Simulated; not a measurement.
Entries from a set of simulations; values are calculated unless marked as measured.

**Simulated STM of V monolayer on Ta(100), started ferromagnetic**

The cell holds 12 atoms: 10 Ta and 2 V. Its edges and angles: a = 4.681 Å, b = 4.681 Å, c = 25.176 Å, α = 90.0°, β = 90.0°, γ = 90.0°. Vacuum lies along c.

```
Ta V
1.0
     4.68105    0.00000    0.00000
     0.00000    4.68105    0.00000
     0.00000    0.00000   25.17570
Ta V
10 2
Direct
  0.00000 0.50000 0.33763
  0.50000 0.00000 0.33763
  0.00000 0.00000 0.40337
  0.50000 0.50000 0.40337
  0.00000 0.50000 0.46763
  0.50000 0.00000 0.46763
  0.00000 0.00000 0.53556
  0.50000 0.50000 0.53556
  0.00000 0.50000 0.60225
  0.50000 0.00000 0.60225
  0.00000 0.00000 0.65259
  0.50000 0.50000 0.65259
```

- method: plane-wave DFT, PBE, built-in PAW; Tersoff-Hamann images (and 1 further level or step)
- program: unnamed code
- settings of one run: cutoff 420 eV, 14×14×1 k-mesh, Fermi-Dirac occupations, smearing width 0.05 eV, collinear spin, surface V monolayer on Ta(100), started ferromagnetic, biases (-0.1, -0.5, -1, 0.1, 0.5, 1) V, heights (3, 4.5) Å, PAW set soft 2, starting moments 0 0 0 0 0 0 0 0 0 0 3 3 μB
- cost: 4 runs, 13 min in all on 4 threads of AMD EPYC 7R13 (Zen 3), shared host (the runs of this entry)
- notes: The program’s warnings: seeded moment not kept and xc potential rough in thin density. Windows of 0.1 eV or less hold few states of the mesh, so their images are sensitive to sampling. The in-plane cell was held at the value typed in, not relaxed. Spin-orbit coupling is left out, which matters for the bands of elements this heavy.
- work function: 3.55 eV
- filled states, sample bias -0.1 V, setpoint the mean density at 3 Å: corrugation 0.17 Å, highest over V
- filled states, sample bias -0.1 V, setpoint the mean density at 4.5 Å: corrugation 0.026 Å, highest over V
- filled states, sample bias -0.5 V, setpoint the mean density at 3 Å: corrugation 0.056 Å, highest over Ta
- filled states, sample bias -0.5 V, setpoint the mean density at 4.5 Å: corrugation 0.032 Å, highest over Ta
- filled states, sample bias -1 V, setpoint the mean density at 3 Å: corrugation 0.045 Å, highest over Ta
- filled states, sample bias -1 V, setpoint the mean density at 4.5 Å: corrugation 0.035 Å, highest over Ta
- empty states, sample bias +0.1 V, setpoint the mean density at 3 Å: corrugation 0.15 Å, highest over Ta
- empty states, sample bias +0.1 V, setpoint the mean density at 4.5 Å: corrugation 0.069 Å, highest over Ta
- empty states, sample bias +0.5 V, setpoint the mean density at 3 Å: corrugation 0.069 Å, highest over V
- empty states, sample bias +0.5 V, setpoint the mean density at 4.5 Å: corrugation 0.0040 Å, too flat to name a site
- empty states, sample bias +1 V, setpoint the mean density at 3 Å: corrugation 0.13 Å, highest over V
- empty states, sample bias +1 V, setpoint the mean density at 4.5 Å: corrugation 0.020 Å, highest over V

The bright spots lie over V or, by bias and height, over Ta in the filled states and over Ta or, by bias and height, over V in the empty states, with corrugations from 0.0040 to 0.17 Å. Between 3 and 5 Å the density falls as exp(−2κz) with κ from 0.87 to 1.02 Å⁻¹, so the current drops by a factor of 5.7 to 7.7 per ångström.

[Logs are printed without paths, hosts, clocks, repeated set-up lines and the standing remarks that a program may print on its own settings, such as how far it seeks lower states.]

[Hosts, paths, dates, database ids (printed as entryN), source tags and the programs' standing remarks are cut or masked in the printed files.]
